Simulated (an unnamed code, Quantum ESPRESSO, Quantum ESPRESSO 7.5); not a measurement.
# 1T-SnSeTe, 1 layer: biaxial strain by an ASE script

Wanted: deformation of the bands of 1T-SnSeTe, 1 layer, driven from Python.

Calculated with Quantum ESPRESSO 7.5; plane-wave DFT, PBE, GBRV ultrasoft pseudopotentials (geometry by the unnamed code with PAW datasets; geometry under PBE).

### 1. Set-up

The cell holds 3 atoms: 1 Te, 1 Sn and 1 Se. Cell: a = 3.827 Å, b = 3.827 Å, c = 17.571 Å, α = 90.0°, β = 90.0°, γ = 120.0°. It derives from SnSeTe. Vacuum lies along c.

This sheet is a model structure: its symmetry is held, and its stability is not tested here.

### 2. Relaxation with the unnamed code

The geometry comes first, from a plane-wave PAW code, so that the later runs on this slab share one structure.

Input file input.yaml:

```yaml
crystal:
  lattice:
    - [3.8272765, 0.0, 0.0]
    - [-1.91363825, 3.3145186763, 0.0]
    - [0.0, 0.0, 17.570587823]
  atoms:
    - { symbol: Te, position: [0.6666666667, 0.3333333333, 0.426849692] }
    - { symbol: Sn, position: [0.0, 0.0, 0.5102061829] }
    - { symbol: Se, position: [0.3333333333, 0.6666666667, 0.573150308] }
kpoints:
  mp_grid: { grid: [12, 12, 1] }
hamiltonian:
  xc: pbe
scf:
  occupations: { method: fermi_dirac, width: 0.05 }
  convergence: { dr2_threshold: 1.0e-08 }
efield:
  axis: 3
  dipole_correction: true
  ramp_position: 0.97
  ramp_width: 0.04
relax:
  f_tol: 0.01
  cell: { fix: [c, alpha, beta] }
output:
  write_potential: true
  write_density: true
  volumetric_format: npy
```

Launch:

```sh
$ dft run input.yaml --threads 2 --pin off --max-ram 4096MiB --backend cpu --events-out ev --progress --plain --runs-dir out
```

Numbers of over 12 decimals in the logs are rounded to 6 here.

The program printed:

```text
Warning: relax.cell: scf.convergence.dr2_threshold = 1e-8 eV is looser than the 3e-10 eV advised for a relaxation that steers and ends on the stress (1e-10 eV for each atom of the cell: 3). What an SCF threshold leaves in a stress goes as its square root, and in the free energy as the threshold itself, and one threshold admits the most on a small cell: [figures from the program's tests cut] Set scf.convergence.dr2_threshold to 3e-10 eV or tighter. The threshold is an SCF's pass mark: one that does not reach it within its budget of iterations ends unconverged, or closes short of it on a stop that the run arms, and scf.convergence.dr2_threshold's page says what that costs each kind of run
Engine: dft, aarch64-unknown-linux-gnu
Pseudopotentials: kind: paw
Pseudopotential: Te, paw, valence charge 16, recommended cutoff 420 eV (normal), Te.paw
Pseudopotential: Sn, paw, valence charge 14, recommended cutoff 420 eV (normal), Sn.paw
Pseudopotential: Se, paw, valence charge 16, recommended cutoff 420 eV (normal), Se.paw
Functional definition: PBE
  parameter kappa = 0.804
  parameter beta = 0.066725
  exchange = pbe_x(kappa = kappa, mu = beta*pi^2/3)
  correlation = pbe_c(beta = beta)
Crystal: 3 atoms, lattice volume = 222.893 Å³
Basis set: ecut = 420 eV, 4343 PW (Γ), exchange–correlation on 54×54×240 points (8 copies of the dense FFT grid, shifted against one another)
Bands: 28, of which v1, the nominal top of the filled ones, is band 23 counted from 1 (22 counted from 0)
Symmetry: 6 space group operations
Space group: P3m1 (ITA 156), of the structure as read, at distance tolerance 6.1e-5 Å
k-points: 19 of 144 (time reversal used)
Non-local potential: Te, projectors of the file, l = 0: 2, l = 1: 2, l = 2: 2, l = 3: 2
Non-local potential: Sn, projectors of the file, l = 0: 2, l = 1: 2, l = 2: 2, l = 3: 2
Non-local potential: Se, projectors of the file, l = 0: 2, l = 1: 2, l = 2: 3, l = 3: 1
PAW form: soft (Blöchl's): semilocal exchange-correlation on the pseudo side does not see the compensation charge
PAW one-centre angular grid: Te, 590 points (default); XC on 64 Gauss nodes
PAW one-centre angular grid: Sn, 590 points (default); XC on 64 Gauss nodes
PAW one-centre angular grid: Se, 590 points (default); XC on 64 Gauss nodes
Initial density: superposition of atomic densities (neutral atoms: chi_scale 0, normalization atom), corrected by the library's trained network
Initial wavefunctions: pseudopotential atomic-orbital guess
Functional: x = pbe(κ = 0.804, μ = 0.219515), c = pbe(β = 0.066725)
SCF iter   1: F=—  HF=-18471.295167 eV  |F-HF|=—  |Δ(HF+E_count)|=         —  Δρ=1.80e-3  dr2=1.53e-2  ethr=1.77e-3  p=-0.001 e·Å  D=-4.18e-4 V/Å  ΔV_dip=0.01 eV  dr2_dipole=1.50e-3  V_vac-E_F(+/−)=5.14/5.13 eV  ⟨swp⟩=10.2  Hψ=3048  notcnv=0
efield: sawtooth ramp at fractional position 0.9700 (set: `efield.ramp_position`, or a place that a band, a saddle search or an elastic batch's reference lends), width 0.0400; the density the first Hamiltonian is built on has a dipole p = -0.001 e·Å; the dipole correction subtracts the counter field D = -4.18e-4 V/Å, which shifts the + side's vacuum level by +0.01 eV against the − side's; the planar-averaged density in the ramp window peaks in size at 1.8e-5 e/Å³
preconditioner: auto → Resta (q_TF=auto, 2.097 Å⁻¹)  ε∞=1.9  [insulator: Δε(μ)=0.757 eV  Ē_g=10.299 eV  σ=0.050 eV  W_gap=1.00  n_scr=40 (ndim 8)  ℏωp=9.9 eV  f_vac=0.651  D(μ)=0.00/eV (n_scr^D=0)  ε∞_Penn≈1.9  vacuum switching on, ρ_ref=7.7e-3 e/Å³]
SCF iter   2: F=—  HF=-18471.297008 eV  |F-HF|=—  |Δ(HF+E_count)|=   1.84e-3  Δρ=1.22e-3  dr2=1.76e-2  ethr=3.33e-5  p=0.014 e·Å  D=1.11e-2 V/Å  ΔV_dip=-0.20 eV  dr2_dipole=5.68e-3  V_vac-E_F(+/−)=5.10/5.29 eV  ⟨swp⟩=3.4  Hψ=1185  notcnv=0  defer=10
SCF iter   3: F=—  HF=-18471.294762 eV  |F-HF|=—  |Δ(HF+E_count)|=   2.25e-3  Δρ=6.87e-4  dr2=2.05e-3  ethr=3.33e-5  p=-0.005 e·Å  D=-3.80e-3 V/Å  ΔV_dip=0.07 eV  dr2_dipole=2.68e-4  V_vac-E_F(+/−)=5.24/5.17 eV  ⟨swp⟩=2.6  Hψ=719  notcnv=0  defer=10
SCF iter   4: F=—  HF=-18471.295192 eV  |F-HF|=—  |Δ(HF+E_count)|=   4.30e-4  Δρ=2.43e-4  dr2=3.36e-4  ethr=4.45e-6  p=-0.004 e·Å  D=-3.65e-3 V/Å  ΔV_dip=0.06 eV  dr2_dipole=7.33e-6  V_vac-E_F(+/−)=5.25/5.19 eV  ⟨swp⟩=2.8  Hψ=849  notcnv=0  defer=10
SCF iter   5: F=—  HF=-18471.295215 eV  |F-HF|=—  |Δ(HF+E_count)|=   2.26e-5  Δρ=1.02e-4  dr2=6.06e-5  ethr=7.29e-7  p=-0.005 e·Å  D=-4.41e-3 V/Å  ΔV_dip=0.08 eV  dr2_dipole=5.16e-6  V_vac-E_F(+/−)=5.28/5.20 eV  ⟨swp⟩=2.0  Hψ=662  notcnv=0  defer=10
SCF iter   6: F=—  HF=-18471.295208 eV  |F-HF|=—  |Δ(HF+E_count)|=   7.02e-6  Δρ=2.19e-5  dr2=1.84e-6  ethr=1.32e-7  p=-0.005 e·Å  D=-4.39e-3 V/Å  ΔV_dip=0.08 eV  dr2_dipole=3.01e-7  V_vac-E_F(+/−)=5.28/5.21 eV  ⟨swp⟩=2.0  Hψ=836  notcnv=0  defer=10
SCF iter   7: F=—  HF=-18471.295221 eV  |F-HF|=—  |Δ(HF+E_count)|=   1.35e-5  Δρ=7.05e-6  dr2=1.87e-7  ethr=4.00e-9  p=-0.006 e·Å  D=-4.48e-3 V/Å  ΔV_dip=0.08 eV  dr2_dipole=1.35e-8  V_vac-E_F(+/−)=5.29/5.21 eV  ⟨swp⟩=3.0  Hψ=984  notcnv=0  defer=10
SCF iter   8: F=-18471.295222 eV  HF=-18471.295222 eV  |F-HF|=6.18e-9  |Δ(HF+E_count)|=   1.81e-7  Δρ=1.49e-6  dr2=6.21e-9  ethr=2.17e-11  p=-0.006 e·Å  D=-4.51e-3 V/Å  ΔV_dip=0.08 eV  dr2_dipole=1.39e-10  V_vac-E_F(+/−)=5.29/5.21 eV  ⟨swp⟩=8.5  Hψ=3862  notcnv=0
SCF 1 converged in 8 iterations: F = -18471.295222 eV  dr2 = 6.21e-9
  greatest PAW one-centre occupation: 1.000 electrons in one spin orbital (limit 2), on the Se atom at site 2 (counted from 0), in its partial waves of l = 2
relax step   1: F+E_penalty+E_count = -18471.29522157 eV  Δ(F+E_penalty+E_count) = +0.000e0 eV  max|allowed force component| = 5.437e0 eV/Å  Δτ_max = 0.0000 Å  P = +10.351 GPa  Ω = 222.893 Å³  fix = [c, alpha, beta]  reactions: c +9.642 GPa  (8 SCF iters, accepted)
Crystal: 3 atoms, lattice volume = 229.194 Å³
Basis set: ecut = 420 eV, 4487 PW (Γ), exchange–correlation on 54×54×240 points (8 copies of the dense FFT grid, shifted against one another)
Initial density: handed on by an earlier stage of this run
Initial wavefunctions: those handed on with the density
iter 1 solved again at ethr=1.54e-4 eV; its pass at ethr=3.10e-3 eV (dr2=7.10e-2 eV) is discarded
SCF iter   1: F=—  HF=-18473.078286 eV  |F-HF|=—  |Δ(HF+E_count)|=         —  Δρ=5.27e-3  dr2=6.87e-2  ethr=1.54e-4  p=-0.006 e·Å  D=-4.52e-3 V/Å  ΔV_dip=0.08 eV  dr2_dipole=2.13e-3  V_vac-E_F(+/−)=5.25/5.17 eV  ⟨swp⟩=2.0  Hψ=3304  notcnv=0
[...]
relax step   5: F+E_penalty+E_count = -18473.76911698 eV  Δ(F+E_penalty+E_count) = -7.301e-2 eV  max|allowed force component| = 3.389e-1 eV/Å  Δτ_max = 0.1175 Å  P = -0.029 GPa  Ω = 240.378 Å³  energy of the carried Pulay correction = -2.194e-3 eV  fix = [c, alpha, beta]  reactions: c -0.143 GPa  (8 SCF iters, accepted)
[...]
relax step   6: F+E_penalty+E_count = -18473.77529702 eV  Δ(F+E_penalty+E_count) = -6.180e-3 eV  max|allowed force component| = 1.053e-1 eV/Å  Δτ_max = 0.0449 Å  P = +0.155 GPa  Ω = 242.053 Å³  energy of the carried Pulay correction = -2.395e-3 eV  fix = [c, alpha, beta]  reactions: c +0.217 GPa  (7 SCF iters, accepted)
[...]
relax step   7: F+E_penalty+E_count = -18473.77645651 eV  Δ(F+E_penalty+E_count) = -1.159e-3 eV  max|allowed force component| = 3.123e-2 eV/Å  Δτ_max = 0.0112 Å  P = +0.036 GPa  Ω = 242.197 Å³  energy of the carried Pulay correction = -2.413e-3 eV  fix = [c, alpha, beta]  reactions: c +0.048 GPa  (6 SCF iters, accepted)
[...]
relax step   8: F+E_penalty+E_count = -18473.77646774 eV  Δ(F+E_penalty+E_count) = -1.123e-5 eV  max|allowed force component| = 1.943e-3 eV/Å  Δτ_max = 0.0016 Å  P = -0.007 GPa  Ω = 242.664 Å³  energy of the carried Pulay correction = -2.469e-3 eV  fix = [c, alpha, beta]  reactions: c +0.008 GPa  (5 SCF iters, accepted)
Initial wavefunctions: pseudopotential atomic-orbital guess (no wavefunctions were taken with the density)
iter 1 solved again at ethr=1.71e-6 eV; its pass at ethr=3.10e-3 eV (dr2=7.84e-4 eV) is discarded
SCF iter   1: F=—  HF=-18473.765071 eV  |F-HF|=—  |Δ(HF+E_count)|=         —  Δρ=4.11e-4  dr2=1.30e-5  ethr=1.71e-6  p=-0.028 e·Å  D=-2.10e-2 V/Å  ΔV_dip=0.37 eV  dr2_dipole=1.02e-7  V_vac-E_F(+/−)=5.41/5.04 eV  ⟨swp⟩=3.0  Hψ=3923  notcnv=0
efield: sawtooth ramp at fractional position 0.9700 (set: `efield.ramp_position`, or a place that a band, a saddle search or an elastic batch's reference lends), width 0.0400; the density the first Hamiltonian is built on has a dipole p = -0.028 e·Å; the dipole correction subtracts the counter field D = -2.10e-2 V/Å, which shifts the + side's vacuum level by +0.37 eV against the − side's; the planar-averaged density in the ramp window peaks in size at 6.7e-6 e/Å³
preconditioner: auto → LDOS  [metal: Δε(μ)=0.032 eV  Ē_g=8.802 eV  σ=0.050 eV  W_gap=0.16  n_scr=40 (ndim 8)  ℏωp=9.5 eV  f_vac=0.611  D(μ)=1.22/eV (n_scr^D=4)  β→1.0]
SCF iter   2: F=—  HF=-18473.777945 eV  |F-HF|=—  |Δ(HF+E_count)|=   1.29e-2  Δρ=2.66e-5  dr2=5.67e-6  ethr=2.82e-8  p=-0.029 e·Å  D=-2.13e-2 V/Å  ΔV_dip=0.38 eV  dr2_dipole=3.39e-7  V_vac-E_F(+/−)=5.42/5.05 eV  ⟨swp⟩=4.2  Hψ=1351  notcnv=0
SCF iter   3: F=—  HF=-18473.777905 eV  |F-HF|=—  |Δ(HF+E_count)|=   3.95e-5  Δρ=1.81e-5  dr2=5.79e-7  ethr=1.23e-8  p=-0.028 e·Å  D=-2.11e-2 V/Å  ΔV_dip=0.37 eV  dr2_dipole=4.72e-9  V_vac-E_F(+/−)=5.41/5.04 eV  ⟨swp⟩=2.1  Hψ=824  notcnv=0
SCF iter   4: F=—  HF=-18473.777953 eV  |F-HF|=—  |Δ(HF+E_count)|=   4.75e-5  Δρ=5.52e-6  dr2=1.38e-7  ethr=1.26e-9  p=-0.028 e·Å  D=-2.10e-2 V/Å  ΔV_dip=0.37 eV  dr2_dipole=6.44e-9  V_vac-E_F(+/−)=5.41/5.04 eV  ⟨swp⟩=2.2  Hψ=975  notcnv=0
SCF iter   5: F=—  HF=-18473.777954 eV  |F-HF|=—  |Δ(HF+E_count)|=   1.13e-6  Δρ=1.29e-6  dr2=1.14e-8  ethr=3.00e-10  p=-0.028 e·Å  D=-2.10e-2 V/Å  ΔV_dip=0.37 eV  dr2_dipole=9.03e-10  V_vac-E_F(+/−)=5.41/5.04 eV  ⟨swp⟩=2.0  Hψ=971  notcnv=0
SCF iter   6: F=-18473.777954 eV  HF=-18473.777954 eV  |F-HF|=4.63e-8  |Δ(HF+E_count)|=   8.32e-9  Δρ=3.53e-7  dr2=2.86e-10  ethr=2.17e-11  p=-0.028 e·Å  D=-2.10e-2 V/Å  ΔV_dip=0.37 eV  dr2_dipole=3.24e-12  V_vac-E_F(+/−)=5.41/5.04 eV  ⟨swp⟩=11.1  Hψ=3419  notcnv=0
SCF 9 converged in 6 iterations: F = -18473.777954 eV  dr2 = 2.86e-10
relax step   9: F+E_penalty+E_count = -18473.77795417 eV  Δ(F+E_penalty+E_count) = -1.486e-3 eV  max|allowed force component| = 1.672e-3 eV/Å  Δτ_max = 0.0000 Å  P = -0.017 GPa  Ω = 242.664 Å³  fix = [c, alpha, beta]  reactions: c -0.002 GPa  stress off target by 2.47e-2 GPa on what of the cell is left free  SCF on the basis re-selected at this cell (its energy is not comparable with the rows above)  (6 SCF iters)
basis re-selected at this cell: Δ(F+E_penalty+E_count) = -1.486e-3 eV, ΔP = -0.010 GPa vs the last step (what re-selecting the basis moved, of the pressure what is left beyond the Pulay correction that the steps carried, after the strain that the cell walked since its last selection, with what the two solves' SCF thresholds leave and, on support functions, any second-order correction that the steps lacked; it is no m [...]
WARN: The output density's exchange-correlation potential varies sharply where the density is thin. Do not read a vacuum level from v_tot or v_xc, or from such a field of the output density. On a cell that repeats whose density bears no net charge and no dipole along the vacuum's axis use v_es (v_loc + v_h of the components); under efield.dipole_correction with no amplitude use v_es + v_field, which holds any externa [...]
SCF converged after 6 iterations
Free energy (F): -18473.777954 eV
Harris-Foulkes:  -18473.777954 eV  (|F-HF|=4.63e-8)
Internal energy: -18473.768274 eV  (E = F + TS)
E sigma→0 (E₀):  -18473.773114 eV
Entropy (-TS):   -0.009680 eV (-3.227 meV/atom)
Fermi energy:    -0.271998 eV
Dipole field:    D = -0.020995 V/Å  (p = -0.028155 e·Å, saw-weighted, corrected)
Work function:   Φ+ = 5.4111 eV   Φ− = 5.0422 eV
Levels:          The Fermi level and band energies are counted from a zero that moves with the ramp; work functions are not
--- Per-component energies (eV) ---
  E_band       = -1146.760306
  E_kinetic    = 484.390645
  E_local      = -24724.914481  (includes V_loc(G=0)·N_el)
  E_nonlocal   = -937.064553
  E_hartree    = 12424.308174
  E_xc         = -608.849180
  E_vxc        = -295.678889  (∫ρ·V_xc dr)
  E_paw        = -10713.773816  (= ΣΔE_a)
  E_vpaw       = -522.333877  (= ΣTr[D̂ρ^β])
  E_aug_tail   = -0.000777  (compensation charges beyond the density's cutoff)
  E_efield     = 0.000296  (sawtooth field / dipole correction)
  E_vefield    = 0.224080  (∫n·V_field dr)
  E_ewald      = 5602.135419
  E_smearing   = -0.009680  (= −TS)
  E_closure    = 0.000000  (closes the sum)
  Σ components = -18473.777954   (vs F -18473.777954, Δ=0.00e0)
--- Forces (eV/Å), atoms counted from 1 ---
  atom   1  Te     0.00000000    -0.00000000     0.00149029
  atom   2  Sn     0.00000000     0.00000000    -0.00167320
  atom   3  Se     0.00000000    -0.00000000     0.00017937
  max |Σ_I F_I| component: 3.55e-6 eV/Å
--- Stress (GPa, compression-positive) ---
       -0.024676       0.000000       0.000000
        0.000000      -0.024676      -0.000000
        0.000000      -0.000000      -0.001670
  P = ⅓ Tr σ = -0.0170 GPa (-0.170 kbar)
--- Band table (eV; the first three rows and the last of 19) ---
  k-point 0: bands = [... 19 lower, -1.4525, -1.4525, -0.2043, -0.2043, 0.3714, 2.4339, 3.2941, 3.2941, ... 1 higher]
  k-point 1: bands = [... 19 lower, -1.8800, -1.5848, -0.7425, -0.2470, 0.7653, 2.7432, 3.2728, 3.4436, ... 1 higher]
  k-point 2: bands = [... 19 lower, -1.8985, -1.8938, -1.5502, -0.3722, 1.0252, 2.7118, 3.7880, 3.9306, ... 1 higher]
  k-point 18: bands = [... 19 lower, -4.0465, -3.8497, -1.7032, -1.4375, 0.4864, 3.6330, 4.1714, 4.8737, ... 1 higher]
--- Relaxed structure (8 steps of the walk, 8 accepted, 1 SCFs on fresh bases) ---
  F+E_penalty+E_count = -18473.77795417 eV   max|allowed force component| = 1.672e-3 eV/Å   (the final SCF, on the basis selected at the relaxed cell)
  cell:  # Å, volume = 242.6645 Å³
    - [3.993417, -1.2296851257120438e-17, 0]
    - [-1.996708, 3.458400, 0]
    - [0, 0, 17.570587823]
  atoms:
    - { symbol: Te, position: [0.666667, 0.333333, 0.403937] }
    - { symbol: Sn, position: [-2.5142242246866427e-19, 0, 0.508726] }
    - { symbol: Se, position: [0.333333, 0.666667, 0.597543] }
```

The job ended after 38 s (2 threads of Arm Neoverse V2, shared host; peak memory 0.52 GiB).

Relaxation path:

```
step  energy less that of the first step (eV)  largest force component (eV/Å)  pressure (GPa)  volume (Å³)
   1                                   0.0000                          5.4366           10.35       222.89
   2                                  -1.7695                          3.0571            4.70       229.19
   3                                  -2.3831                          0.7553            1.78       229.88
   4                                  -2.4009                          0.6726           -0.45       234.82
   5                                  -2.4739                          0.3389           -0.03       240.38
   6                                  -2.4801                          0.1053            0.15       242.05
   7                                  -2.4812                          0.0312            0.04       242.20
   8                                  -2.4812                          0.0019           -0.01       242.66
  9*                                  -2.4827                          0.0017           -0.02       242.66
```

Relaxation steps marked * repeat the geometry before them on a plane-wave basis chosen anew for their cell, so energy and pressure can jump there.

```
cell as run  before  after  change
      a (Å)   3.827  3.993  +4.3 %
      b (Å)   3.827  3.993  +4.3 %
```

The atoms that moved most (Å, along periodic axes as changes of fractional coordinates times the final cell, across vacuum about the mean position):

```
atom     dx     dy      dz  length
 Se3  0.000  0.000   0.429   0.429
 Te1  0.000  0.000  -0.403   0.403
 Sn2  0.000  0.000  -0.026   0.026
```

The relaxed structure:

```cif
data_structure
_symmetry_space_group_name_H-M 'P 1'
_symmetry_Int_Tables_number 1
_cell_length_a 3.9934
_cell_length_b 3.9934
_cell_length_c 17.5706
_cell_angle_alpha 90.000
_cell_angle_beta 90.000
_cell_angle_gamma 120.000
_cell_volume 242.66
loop_
_atom_site_label
_atom_site_type_symbol
_atom_site_fract_x
_atom_site_fract_y
_atom_site_fract_z
_atom_site_occupancy
Te1 Te 0.66667 0.33333 0.40394 1
Sn2 Sn 0.00000 0.00000 0.50873 1
Se3 Se 0.33333 0.66667 0.59754 1
```

Numbers from this step:

* free energy: -18473.7780 eV
* energy at zero smearing: -18473.7731 eV
* smearing term TS: 0.009680 eV
* Fermi energy: -0.2720 eV
* symmetry operations: 6
* work function of the upper face: 5.411 eV
* work function of the lower face: 5.042 eV
* dipole along the normal: -0.02815 e·Å

[end of part 1 of 2]

[Logs are printed without paths, hosts, clocks, repeated set-up lines and the standing remarks that a program may print on its own settings, such as how far it seeks lower states.]

[Hosts, paths, dates, database ids (printed as entryN), source tags and the programs' standing remarks are cut or masked in the printed files.]

[Maps of the electrostatic potential energy from the unnamed code leave out the sawtooth potential of an applied field or a dipole correction, so their vacuum need not be flat; planar profiles and work functions include it.]
